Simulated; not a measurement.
Records of electronic-structure calculations.

2H-MoTe2 bilayer (AA) in a perpendicular field. The cell holds 6 atoms: 4 Te and 2 Mo. Its edges and angles: a = 3.501 Å, b = 3.501 Å, c = 29.278 Å, α = 90.0°, β = 90.0°, γ = 120.0°. Regions: layer 1: 2H-MoTe2, 3 atoms (2 Te and 1 Mo); layer 2: 2H-MoTe2, 3 atoms (2 Te and 1 Mo). Vacuum lies along c. The calculation used plane-wave DFT, PBE-D4, built-in PAW (and 3 further levels or steps), with cutoff 420 eV, 18×18×1 k-mesh, smearing width 0.05 eV, 2 layers, stack 2H-MoTe2 bilayer (AA) in one of its runs. The gap without field is 1.04 eV, the ionisation energy, upper face is 4.81 eV and the electron affinity, upper face is 3.76 eV. The equivalent conductor thickness, atoms held is 12.8 Å, the largest split over 2k that stays linear in k at 0 V/Å is 0 eV Å and the largest split over 2k that stays linear in k at 0.3 V/Å is 0.523 eV Å. It took 11 runs, 7.6 min in all on 4 threads of Intel Xeon Platinum 8488C (Sapphire Rapids), shared host (the runs of this entry). The induced dipole equals that of a perfect conductor 12.77 Å thick, while the outer atoms lie 11.28 Å apart; an out-of-plane ε follows only once a thickness t is chosen, by 1 − 1/ε = 12.77 Å / t. The gap goes from 1.04 eV to 0.85 eV at -0.25 V/Å. The program's warnings: xc potential rough in thin density. Semilocal functionals give gaps that are too small, and excitons are not included. The field series itself is without spin-orbit coupling.

```xyz
6
Lattice="3.5008 0.0000 0.0000 -1.7504 3.0318 0.0000 0.0000 0.0000 29.2781" Properties=species:S:1:pos:R:3
Te    0.0000    2.0212    9.0000
Mo    0.0000    0.0000   10.8153
Te    0.0000    2.0212   12.6319
Te    0.0000    2.0212   16.6462
Mo    0.0000    0.0000   18.4628
Te    0.0000    2.0212   20.2781
```

Mo2CO2 MXene bilayer (AA) in a perpendicular field. The cell holds 10 atoms: 4 O, 4 Mo and 2 C. Its edges and angles: a = 3.077 Å, b = 3.077 Å, c = 29.304 Å, α = 90.0°, β = 90.0°, γ = 120.0°. Regions: layer 1: Mo2CO2 MXene, 5 atoms (2 O, 2 Mo and 1 C); layer 2: Mo2CO2 MXene, 5 atoms (2 O, 2 Mo and 1 C). Vacuum lies along c. The calculation used plane-wave DFT, PBE-D3(BJ), built-in PAW (and 2 further levels or steps), with cutoff 420 eV, 18×18×1 k-mesh, smearing width 0.05 eV, 2 layers, stack Mo2CO2 MXene bilayer (AA) in one of its runs. The gap without field is none. The work function, upper face is 6.33 eV and the equivalent conductor thickness, atoms held is 12.3 Å. It took 11 runs, 8.1 min in all on 4 threads of Intel Xeon Platinum 8488C (Sapphire Rapids), shared host (the runs of this entry). The induced dipole equals that of a perfect conductor 12.27 Å thick, while the outer atoms lie 11.30 Å apart. There is no gap over 0.03 eV, with or without the field. The program's warnings: xc potential rough in thin density. The main runs have no spin polarisation; a magnetic state could lie lower and would change these results. The field series itself is without spin-orbit coupling. The MXene's terminations sit over the metal atoms of its far layer; the site over carbon or nitrogen, which some compounds prefer, was not run.

```xyz
10
Lattice="3.0767 0.0000 0.0000 -1.5383 2.6645 0.0000 0.0000 0.0000 29.3040" Properties=species:S:1:pos:R:3
O     0.0000    1.7763    9.0000
Mo    1.5383    0.8882   10.1229
C     0.0000    0.0000   11.2389
Mo    0.0000    1.7763   12.3559
O     1.5383    0.8882   13.4689
O     0.0000    1.7763   15.8352
Mo    1.5383    0.8882   16.9481
C     0.0000    0.0000   18.0651
Mo    0.0000    1.7763   19.1812
O     1.5383    0.8882   20.3040
```

[Logs are printed without paths, hosts, clocks, repeated set-up lines and the standing remarks that a program may print on its own settings, such as how far it seeks lower states.]

[Hosts, paths, dates, database ids (printed as entryN), source tags and the programs' standing remarks are cut or masked in the printed files.]

[Maps of the electrostatic potential energy from the program leave out the sawtooth potential of an applied field or a dipole correction, so their vacuum need not be flat; planar profiles and work functions include it.]
